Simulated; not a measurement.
**Magnetoresistance across the layers: Ir(100) / 4 Fe(100) / 1 Ir(100) / 4 Fe(100) / Ir(100)**

Wanted: ballistic GMR of Ir(100) / 4 Fe(100) / 1 Ir(100) / 4 Fe(100) / Ir(100) and its neighbours in thickness.

Calculated with an electronic-structure code; plane-wave DFT, PBE, PAW files, collinear spin; ballistic transport by layer matching (Landauer), zero bias; PAW set soft_1.

In doubt: warnings of the run leave room for a lower electronic state, so energies may not be the lowest and differences between runs may mislead.

### 1. The structure

The cell holds 18 atoms: 10 Ir and 8 Fe. Cell: a = 2.715 Å, b = 2.715 Å, c = 31.980 Å, α = 90.0°, β = 90.0°, γ = 90.0°. It derives from Ir and Fe. Regions: lead, 9 atoms (9 Ir); films, 9 atoms (8 Fe and 1 Ir). The structure is stacked along c, and the current runs across the ab planes.

### 2. Parallel, 1-layer spacer

Two magnetic films with parallel starting moments sit in the lead. A narrow smearing and a dense mesh are used since the coupling energy is a small difference of large numbers. Energies from -0.27 to 0.27 eV in steps of 0.036 eV cover the slope of the Fermi function at 300 K, so the program can form a conductance.

Input file input.yaml:

```yaml
crystal:
  lattice:
    - [2.7148657757, 0.0, 0.0]
    - [0.0, 2.7148657757, 0.0]
    - [0.0, 0.0, 31.9795972116]
  atoms:
    - { symbol: Ir, position: [0.0, 0.0, 0.0300144493] }
    - { symbol: Ir, position: [0.5, 0.5, 0.090043348] }
    - { symbol: Ir, position: [0.0, 0.0, 0.1500722466] }
    - { symbol: Ir, position: [0.5, 0.5, 0.2101011453] }
    - { symbol: Fe, position: [0.0, 0.0, 0.265097533], spin: 3.0 }
    - { symbol: Fe, position: [0.5, 0.5, 0.3150614096], spin: 3.0 }
    - { symbol: Fe, position: [0.0, 0.0, 0.3650252863], spin: 3.0 }
    - { symbol: Fe, position: [0.5, 0.5, 0.414989163], spin: 3.0 }
    - { symbol: Ir, position: [0.0, 0.0, 0.4699855507] }
    - { symbol: Fe, position: [0.5, 0.5, 0.5249819383], spin: 3.0 }
    - { symbol: Fe, position: [0.0, 0.0, 0.574945815], spin: 3.0 }
    - { symbol: Fe, position: [0.5, 0.5, 0.6249096917], spin: 3.0 }
    - { symbol: Fe, position: [0.0, 0.0, 0.6748735684], spin: 3.0 }
    - { symbol: Ir, position: [0.5, 0.5, 0.7298699561] }
    - { symbol: Ir, position: [0.0, 0.0, 0.7898988547] }
    - { symbol: Ir, position: [0.5, 0.5, 0.8499277534] }
    - { symbol: Ir, position: [0.0, 0.0, 0.909956652] }
    - { symbol: Ir, position: [0.5, 0.5, 0.9699855507] }
magnetization:
  spin_polarized: true
kpoints:
  mp_grid: { grid: [15, 15, 1] }
hamiltonian:
  xc: pbe
  pseudopotentials: { kind: paw, paw: { folder: soft_1 } }
scf:
  occupations: { method: fermi_dirac, width: 0.05 }
output:
  transmission:
    leads: [[0, 1]]
    kmesh: [24, 24]
    e_range: [-0.27, 0.27]
    de: 0.036
  write_potential: true
  write_density: true
  volumetric_format: npy
```

Started as:

```bash
$ dft run input.yaml --threads 8 --pin off --max-ram 15360MiB --backend cpu --events-out ev --progress --plain --runs-dir out
```

Numbers of over 12 decimals in the logs are rounded to 6 here.

What it wrote:

```text
Engine: dft, x86_64-unknown-linux-gnu
Pseudopotentials: kind: paw
Pseudopotential: Ir, paw, valence charge 17, recommended cutoff 420 eV (normal), soft_1/Ir.paw
Pseudopotential: Fe, paw, valence charge 16, recommended cutoff 420 eV (normal), soft_1/Fe.paw
Functional definition: PBE
  parameter kappa = 0.804
  parameter beta = 0.066725
  exchange = pbe_x(kappa = kappa, mu = beta*pi^2/3)
  correlation = pbe_c(beta = beta)
Crystal: 18 atoms, lattice volume = 235.705 Å³
Basis set: ecut = 420 eV, 4695 PW (Γ)
Bands: 194, of which v1, the nominal top of the filled ones, is band 149 counted from 1 (148 counted from 0)
Symmetry: 16 space group operations
Space group: P4/mmm (ITA 123), of the structure as read, at distance tolerance 6.2e-5 Å
Magnetic group: BNS 123.339 (UNI 999), of the structure as read, at distance tolerance 6.2e-5 Å
k-points: 36 of 225
Non-local potential: Ir, projectors of the file, l = 0: 3, l = 1: 2, l = 2: 2, l = 3: 1
Non-local potential: Fe, projectors of the file, l = 0: 3, l = 1: 2, l = 2: 3, l = 3: 1
PAW form: soft (Blöchl's): semilocal exchange-correlation on the pseudo side does not see the compensation charge
PAW one-centre angular grid: Ir, 590 points (default); XC on 64 Gauss nodes
PAW one-centre angular grid: Fe, 590 points (default); XC on 64 Gauss nodes
Initial density: superposition of atomic densities (chi_scale 0.1, normalization cell)
Starting moments: Σ|m| = 24 μB on 8 of 18 sites
Initial wavefunctions: pseudopotential atomic-orbital guess
Functional: x = pbe(κ = 0.804, μ = 0.219515), c = pbe(β = 0.066725)
SCF iter   1: F=—  HF=-155211.204663 eV  |F-HF|=—  |Δ(HF+E_count)|=         —  Δρ=4.79e-2 (↑4.79e-2 ↓4.04e-2)  dr2=3.16e2  dr2_m=1.32e0  M=19.517 μB ∫|m|=20.060 μB  β_m=0.30  ethr=3.10e-3  ⟨swp⟩=4.9  Hψ=42905  notcnv=0  defer=549
Mixer restart at iter 1: flushing history
preconditioner: auto → Kerker (q_TF=auto, 2.837 Å⁻¹)  [metal: Δε(μ)=0.002 eV  Ē_g=7.790 eV  σ=0.050 eV  W_gap=0.01  n_scr=96 (ndim 8)  ℏωp=30.0 eV  f_vac=0.000  D(μ)=19.80/eV (n_scr^D=246)]
spin=Collinear: Kerker preconditioning applied to the charge; magnetization (m = ρ↑ − ρ↓) channel mixes plain (no charge-response kernel on spin).
SCF iter   2: F=—  HF=-155209.363227 eV  |F-HF|=—  |Δ(HF+E_count)|=    1.84e0  Δρ=3.10e-2 (↑2.30e-2 ↓3.10e-2)  dr2=2.35e2  dr2_m=4.94e-1  M=19.488 μB ∫|m|=20.182 μB  β_m=0.48  ethr=3.10e-3  ⟨swp⟩=2.0  Hψ=17350  notcnv=0  defer=1662
SCF iter   3: F=—  HF=-155213.150201 eV  |F-HF|=—  |Δ(HF+E_count)|=    3.79e0  Δρ=1.90e-2 (↑1.90e-2 ↓1.15e-2)  dr2=5.40e1  dr2_m=1.23e-1  M=18.832 μB ∫|m|=19.943 μB  β_m=0.44  ethr=3.10e-3  ⟨swp⟩=2.6  Hψ=21224  notcnv=0  defer=1667
SCF iter   4: F=—  HF=-155211.957781 eV  |F-HF|=—  |Δ(HF+E_count)|=    1.19e0  Δρ=1.16e-2 (↑1.16e-2 ↓9.27e-3)  dr2=2.02e1  dr2_m=4.33e-2  M=18.965 μB ∫|m|=20.306 μB  β_m=0.57  ethr=3.10e-3  ⟨swp⟩=2.0  Hψ=17336  notcnv=0  defer=1643
SCF iter   5: F=—  HF=-155211.349922 eV  |F-HF|=—  |Δ(HF+E_count)|=   6.08e-1  Δρ=1.10e-2 (↑9.73e-3 ↓1.10e-2)  dr2=9.74e0  dr2_m=3.00e-2  M=18.908 μB ∫|m|=20.314 μB  β_m=0.55  ethr=3.10e-3  ⟨swp⟩=2.0  Hψ=15172  notcnv=0  defer=1646
SCF iter   6: F=—  HF=-155211.796694 eV  |F-HF|=—  |Δ(HF+E_count)|=   4.47e-1  Δρ=7.65e-3 (↑4.23e-3 ↓7.65e-3)  dr2=1.11e0  dr2_m=1.11e-2  M=19.204 μB ∫|m|=20.558 μB  β_m=0.77  ethr=3.10e-3  ⟨swp⟩=2.0  Hψ=17204  notcnv=0  defer=1665
SCF iter   7: F=—  HF=-155211.986177 eV  |F-HF|=—  |Δ(HF+E_count)|=   1.89e-1  Δρ=4.22e-3 (↑4.22e-3 ↓2.34e-3)  dr2=1.94e-1  dr2_m=4.04e-3  M=19.338 μB ∫|m|=20.717 μB  β_m=0.68  ethr=3.73e-4  ⟨swp⟩=2.2  Hψ=18533  notcnv=0  defer=1667
SCF iter   8: F=—  HF=-155211.973074 eV  |F-HF|=—  |Δ(HF+E_count)|=   1.31e-2  Δρ=2.54e-3 (↑2.54e-3 ↓1.64e-3)  dr2=1.51e-1  dr2_m=1.73e-3  M=19.393 μB ∫|m|=20.757 μB  β_m=0.55  ethr=6.51e-5  ⟨swp⟩=2.2  Hψ=19635  notcnv=0  defer=1631
SCF iter   9: F=—  HF=-155211.968386 eV  |F-HF|=—  |Δ(HF+E_count)|=   4.69e-3  Δρ=7.14e-4 (↑7.14e-4 ↓4.66e-4)  dr2=2.62e-2  dr2_m=1.62e-4  M=19.388 μB ∫|m|=20.752 μB  β_m=0.74  ethr=5.08e-5  ⟨swp⟩=1.9  Hψ=15003  notcnv=0  defer=1631
[...]
SCF iter  11: F=—  HF=-155211.968436 eV  |F-HF|=—  |Δ(HF+E_count)|=   5.40e-5  Δρ=1.24e-4 (↑1.24e-4 ↓1.04e-4)  dr2=1.85e-4  dr2_m=1.45e-5  M=19.385 μB ∫|m|=20.755 μB  β_m=0.59  ethr=8.41e-7  ⟨swp⟩=1.0  Hψ=13972  notcnv=0  defer=1631
SCF iter  12: F=—  HF=-155211.968426 eV  |F-HF|=—  |Δ(HF+E_count)|=   9.32e-6  Δρ=1.05e-4 (↑7.49e-5 ↓1.05e-4)  dr2=9.30e-5  dr2_m=1.44e-5  M=19.388 μB ∫|m|=20.758 μB  β_m=0.80  ethr=6.21e-8  ⟨swp⟩=2.0  Hψ=16174  notcnv=0  defer=1631
SCF iter  13: F=—  HF=-155211.968438 eV  |F-HF|=—  |Δ(HF+E_count)|=   1.16e-5  Δρ=1.05e-4 (↑1.05e-4 ↓6.46e-5)  dr2=1.72e-4  dr2_m=1.52e-6  M=19.390 μB ∫|m|=20.761 μB  β_m=0.66  ethr=3.12e-8  ⟨swp⟩=2.0  Hψ=17722  notcnv=0  defer=1631
SCF iter  14: F=—  HF=-155211.968431 eV  |F-HF|=—  |Δ(HF+E_count)|=   6.79e-6  Δρ=4.31e-5 (↑4.10e-5 ↓4.31e-5)  dr2=2.29e-4  dr2_m=4.30e-7  M=19.392 μB ∫|m|=20.762 μB  β_m=0.54  ethr=3.12e-8  ⟨swp⟩=2.0  Hψ=20208  notcnv=0  defer=1631
SCF iter  15: F=—  HF=-155211.968431 eV  |F-HF|=—  |Δ(HF+E_count)|=   3.60e-7  Δρ=3.17e-5 (↑2.18e-5 ↓3.17e-5)  dr2=5.78e-5  dr2_m=3.41e-7  M=19.391 μB ∫|m|=20.761 μB  β_m=0.40  ethr=3.12e-8  ⟨swp⟩=1.0  Hψ=13968  notcnv=0  defer=1631
SCF iter  16: F=—  HF=-155211.968431 eV  |F-HF|=—  |Δ(HF+E_count)|=   2.39e-7  Δρ=5.40e-6 (↑5.40e-6 ↓3.95e-6)  dr2=1.33e-7  dr2_m=3.74e-8  M=19.391 μB ∫|m|=20.761 μB  β_m=0.47  ethr=1.94e-8  ⟨swp⟩=1.0  Hψ=13968  notcnv=0  defer=1631
SCF iter  17: F=—  HF=-155211.968431 eV  |F-HF|=—  |Δ(HF+E_count)|=   1.79e-8  Δρ=3.89e-6 (↑2.77e-6 ↓3.89e-6)  dr2=9.71e-8  dr2_m=1.53e-8  M=19.391 μB ∫|m|=20.761 μB  β_m=0.61  ethr=4.45e-11  ⟨swp⟩=2.0  Hψ=17980  notcnv=0  defer=1631
SCF iter  18: F=—  HF=-155211.968431 eV  |F-HF|=—  |Δ(HF+E_count)|=   4.89e-9  Δρ=2.63e-6 (↑2.46e-6 ↓2.63e-6)  dr2=4.83e-8  dr2_m=6.69e-9  M=19.391 μB ∫|m|=20.761 μB  β_m=0.63  ethr=3.26e-11  ⟨swp⟩=2.0  Hψ=17300  notcnv=0  defer=1631
SCF iter  19: F=—  HF=-155211.968431 eV  |F-HF|=—  |Δ(HF+E_count)|=   4.31e-9  Δρ=2.72e-6 (↑2.52e-6 ↓2.72e-6)  dr2=9.59e-7  dr2_m=6.22e-10  M=19.391 μB ∫|m|=20.761 μB  β_m=0.67  ethr=1.62e-11  ⟨swp⟩=2.0  Hψ=18081  notcnv=0  defer=1631  recentre
SCF iter  20: F=-155211.968431 eV  HF=-155211.968431 eV  |F-HF|=4.06e-8  |Δ(HF+E_count)|=   3.61e-9  Δρ=2.33e-6 (↑1.21e-6 ↓2.33e-6)  dr2=4.09e-8  dr2_m=1.12e-9  M=19.391 μB ∫|m|=20.761 μB  ethr=1.62e-11  ⟨swp⟩=8.1  Hψ=48893  notcnv=0
SCF 1 converged in 20 iterations: F = -155211.968431 eV  dr2 = 4.09e-8
  greatest PAW one-centre occupation: 1.001 electrons in one spin orbital (limit 2), on the Fe atom at site 11 (counted from 0), in its partial waves of l = 1
WARN: an SCF from antiferromagnetic starting moments (0.00, 0.00, 0.00, 0.00, -3.00, -3.00, -3.00, -3.00, 0.00, 3.00, 3.00, 3.00, 3.00, 0.00, 0.00, 0.00, 0.00, 0.00 Bohr magnetons, atom by atom) was not made, by what the run has read of turns of its moments that order reads lower: the deck asks for what bars it, or types moments that do (magnetization.spin_polarized, in the input reference, names some of the keys), o [...]
transmission: 1063 of 10556 steps passed
transmission: 2123 of 10556 steps passed
[...]
transmission: 10556 of 10556 steps passed
SCF converged after 20 iterations
Magnetization: 19.3911 μB (158.6955 up, 139.3045 down)
Absolute magnetization: 20.7708 μB (∫|ρ↑−ρ↓|, with the PAW one-centre terms)
Spin contamination: 0.9657 ħ² per cell (⟨S²⟩ above its minimum at these occupations)
Per-site moments (μB) at R_I (Å): [(0.00789875, 1.119882), (0.013473, 1.119882), (-0.082670, 1.119882), (0.073498, 1.073966), (2.374968, 1.030284), (2.532554, 1.030284), (2.502248, 1.030284), (2.309210, 1.030284), (0.187233, 1.073966), (2.309210, 1.030284), (2.502248, 1.030284), (2.532554, 1.030284), (2.374968, 1.030284), (0.073498, 1.073966), (-0.082670, 1.119882), (0.013473, 1.119882), (0.00789875, 1.119882), (-0.018307, 1.119882)]
Free energy (F): -155211.968431 eV
Harris-Foulkes:  -155211.968431 eV  (|F-HF|=4.06e-8)
Internal energy: -155211.824490 eV  (E = F + TS)
E sigma→0 (E₀):  -155211.896460 eV
Entropy (-TS):   -0.143941 eV (-7.997 meV/atom)
Fermi energy:    22.578712 eV
--- Per-component energies (eV) ---
  E_band       = -2558.729497
  E_kinetic    = 8039.156524
  E_local      = -31977.878260  (includes V_loc(G=0)·N_el)
  E_nonlocal   = 4218.382383
  E_hartree    = 13136.432657
  E_xc         = -3188.571813
  E_vxc        = -3705.390319  (∫ρ·V_xc dr)
  E_paw        = -103707.270190  (= ΣΔE_a)
  E_vpaw       = -5405.865047  (= ΣTr[D̂ρ^β])
  E_aug_tail   = -0.004935  (compensation charges beyond the density's cutoff)
  E_ewald      = -41732.070855
  E_smearing   = -0.143941  (= −TS)
  E_closure    = 0.000000  (closes the sum)
  Σ components = -155211.968431   (vs F -155211.968431, Δ=0.00e0)
--- Band table (eV; the first three rows and the last of 72) ---
  k-point 0 ↑: bands = [... 145 lower, 21.4092, 21.4393, 21.4557, 21.6071, 21.6370, 21.7559, 21.7559, 21.7615, ... 41 higher]
  k-point 1 ↑: bands = [... 145 lower, 21.3986, 21.4021, 21.4092, 21.5727, 21.5808, 21.5943, 21.6169, 21.7320, ... 41 higher]
  k-point 2 ↑: bands = [... 145 lower, 21.2476, 21.3188, 21.3303, 21.3535, 21.4226, 21.4935, 21.5042, 21.6239, ... 41 higher]
  k-point 35 ↓: bands = [... 145 lower, 24.2292, 24.2456, 24.3303, 24.4108, 24.4210, 24.4548, 24.4925, 24.5215, ... 41 higher]
--- Transmission ---
  basis      : 69 plane waves across, 58 finite elements along
  points     : 91, standing for a mesh of 24 x 24
  filling    : by the input's occupations and mesh, since the crystals that have channels conduct as metals do. If one of these is a semiconductor, that mesh has misplaced its level
  energies   : 16 from -0.270000 to 0.270000 eV about the Fermi level, 0.036000 eV apart; the leads are filled to 0.000000 eV, and channels, transmission and decay are at 0.018000 eV
  crystal 0  : Ir1, at the sites [0, 1], period 1.9197 Å, over 17.28 Å; its Hamiltonian steps by up to 6.0 meV
    offset         : up to 0.0000 Å between an atom of the period and one for which it stands
    filled         : 11.8 meV over the level at which it is neutral
    channels       : 2.048611e0 up, 2.055556e0 down
    conductance    : 2.1308e15 S/m² at 300 K; may be off by some 0.0 % by where its bands' edges are placed, 7.6 % from the k-mesh, 0.2 % from the distance to neutral
    slowest decay  : 0.0204 /Å at (0.4583, 0.2917)
  junction   : crystal 0 to crystal 0, -0.70 to 29.36 Å
    transmission   : 6.347395e-1 up, 3.842631e-1 down
    conductance    : 5.1586e14 S/m² at 300 K (5.4823e14 on every other point, 5.1867e14 on every other energy)
    error estimate : 0.5 % from the energy spacing and 0.0 % from band edges of the leads and from resonances (wavevectors taken as independent; lower de), 7.6 % from the k-mesh, 16.8 % from the steps of its leads' Hamiltonians or their offsets (lay more layers), 1.6 % from the distance to neutral
    resistance     : 1.4380e-3 Ω µm² beyond half of each lead's own
```

It took 95 s on 8 threads of Intel Xeon 6975P-C (Granite Rapids), shared host; peak memory 3.4 GiB.

Reading the cycles: dr2 is the Hartree energy of the density residual (eV), the measure of convergence; HF is the Harris–Foulkes estimate of the energy, which meets the free energy F at convergence.

This step gave:

```
free energy                                                                : -155211.9684 eV
energy at zero smearing                                                    : -155211.8965 eV
Fermi energy                                                               : 22.58 eV
magnetization                                                              : 19.39 μB
absolute magnetization                                                     : 20.77 μB
cell area                                                                  : 7.370 Å²
step of the lead's potential                                               : 6 meV
ballistic conductance of the lead                                          : 2.13e15 S/m²
estimated errors of the lead's conductance                                 : 0, 7.6, 0.2 % (band edges, k-mesh, distance from neutral)
lead conductance per cell                                                  : 2.027 G₀
conductance of the junction                                                : 5.16e14 S/m²
junction conductance per cell                                              : 0.4907 G₀
estimated errors of the junction's conductance                             : 0.5, 0, 7.6, 16.8, 1.6 % (energy step, band edges, k-mesh, leads' steps, distance from neutral)
area resistance that the stack adds (contact term taken off, spin by spin) : 1.438 fΩ m²
```

Per spin. The transmission, zone mean by energy, zero at the Fermi level:

| energy (eV) | T up | T down |
| --- | --- | --- |
| -0.270 | 0.644 | 0.288 |
| -0.234 | 0.583 | 0.294 |
| -0.198 | 0.600 | 0.321 |
| -0.162 | 0.545 | 0.334 |
| -0.126 | 0.535 | 0.321 |
| -0.090 | 0.559 | 0.310 |
| -0.054 | 0.552 | 0.369 |
| -0.018 | 0.579 | 0.362 |
| 0.018 | 0.635 | 0.384 |
| 0.054 | 0.637 | 0.410 |
| 0.090 | 0.660 | 0.473 |
| 0.126 | 0.694 | 0.485 |
| 0.162 | 0.702 | 0.446 |
| 0.198 | 0.621 | 0.433 |
| 0.234 | 0.658 | 0.444 |
| 0.270 | 0.637 | 0.418 |

Per spin. The open channels, zone mean by energy, zero at the Fermi level:

| energy (eV) | lead up | lead down |
| --- | --- | --- |
| -0.270 | 1.78 | 1.78 |
| -0.234 | 1.77 | 1.77 |
| -0.198 | 1.85 | 1.85 |
| -0.162 | 1.85 | 1.87 |
| -0.126 | 1.90 | 1.92 |
| -0.090 | 1.99 | 1.98 |
| -0.054 | 1.99 | 2.01 |
| -0.018 | 2.01 | 2.01 |
| 0.018 | 2.05 | 2.06 |
| 0.054 | 2.02 | 2.02 |
| 0.090 | 2.02 | 2.03 |
| 0.126 | 2.03 | 2.03 |
| 0.162 | 2.03 | 2.03 |
| 0.198 | 2.10 | 2.17 |
| 0.234 | 2.13 | 2.16 |
| 0.270 | 2.09 | 2.09 |

Transmission over k1 and k2. At -0.0180 eV from the Fermi level (the log's summary may quote the solved energy on the other side of it), spin up.

Ten even steps from '_' (0.00) to '@' (1.70):
```
##**--==##__..______________________..__##==--**
..--==..++__==____::++......++::____==__++..==--
@@==..__++****..__--==::==::==--__..****++__..==
@@##++++--++..==______******______==..++--++++##
______**++..--**--..--++**++--..--**--..++**____
__..==**..--++**==++==..++..==++==**++--..**==..
______..==****++++++====++====++++++****==..____
__________--==++++++::++++++::++++++==--________
____::--__..++++++::..++++++..::++++++..__--::__
____++==__--====::..==++++++==..::====--__==++__
____..::**++..==++++++==--==++++++==..++**::..__
____..==****++++++++++--==--++++++++++****==..__
____..::**++..==++++++==--==++++++==..++**::..__
____++==__--====::..==++++++==..::====--__==++__
____::--__..++++++::..++++++..::++++++..__--::__
__________--==++++++::++++++::++++++==--________
______..==****++++++====++====++++++****==..____
__..==**..--++**==++==..++..==++==**++--..**==..
______**++..--**--..--++**++--..--**--..++**____
@@##++++--++..==______******______==..++--++++##
@@==..__++****..__--==::==::==--__..****++__..==
..--==..++__==____::++......++::____==__++..==--
##**--==##__..______________________..__##==--**
@@##..@@@@______________________________@@@@..##
```
Columns: k1 (b1) from -0.5 to 0.458; rows upwards: k2 (b2) from -0.5 to 0.458.

Open channels over k1 and k2. At -0.0180 eV from the Fermi level (the log's summary may quote the solved energy on the other side of it), spin up.

Ten even steps from '_' (0.00) to '@' (4.00):
```
@@@@##++++__::::++++++++++++++++++::::__++++##@@
@@####++::::::::::++++++++++++++::::::::::++####
++++++::############++++++++++############::++++
++++::##::::::::::::::######::::::::::::::##::++
____::##::::++++++++++++++++++++++++++::::##::__
__::::##::++++++++++++++++++++++++++++++::##::::
++::::##::++++++++++++++++++++++++++++++::##::::
++++::##::++++++++++++++++++++++++++++++::##::++
++++++##::++++++++++##########++++++++++::##++++
++++++++::++++++++##############++++++++::++++++
++++++++##++++++++####@@@@@@####++++++++##++++++
++++++++##++++++++####@@@@@@####++++++++##++++++
++++++++##++++++++####@@@@@@####++++++++##++++++
++++++++::++++++++##############++++++++::++++++
++++++##::++++++++++##########++++++++++::##++++
++++::##::++++++++++++++++++++++++++++++::##::++
++::::##::++++++++++++++++++++++++++++++::##::::
__::::##::++++++++++++++++++++++++++++++::##::::
____::##::::++++++++++++++++++++++++++::::##::__
++++::##::::::::::::::######::::::::::::::##::++
++++++::############++++++++++############::++++
@@####++::::::::::++++++++++++++::::::::::++####
@@@@##++++__::::++++++++++++++++++::::__++++##@@
@@@@@@++++____++++++++++++++++++++++____++++@@@@
```
Columns: k1 (b1) from -0.5 to 0.458; rows upwards: k2 (b2) from -0.5 to 0.458.

The lead's potential steps by 6 meV from period to period, small in itself. The program estimates the junction's conductance to 7.6 % from the k-mesh, 1.6 % from the leads' distance from neutral and 17 % from their steps.

By hand: 1/G − 1/G_lead = 1/0.5159 − 1/2.131 = 1.47 fΩ m² with G in 10¹⁵ S/m².

(Part 1 of 3 ends here.)

[Logs are printed without paths, hosts, clocks, repeated set-up lines and the standing remarks that a program may print on its own settings, such as how far it seeks lower states.]

[Hosts, paths, dates, database ids (printed as entryN), source tags and the programs' standing remarks are cut or masked in the printed files.]
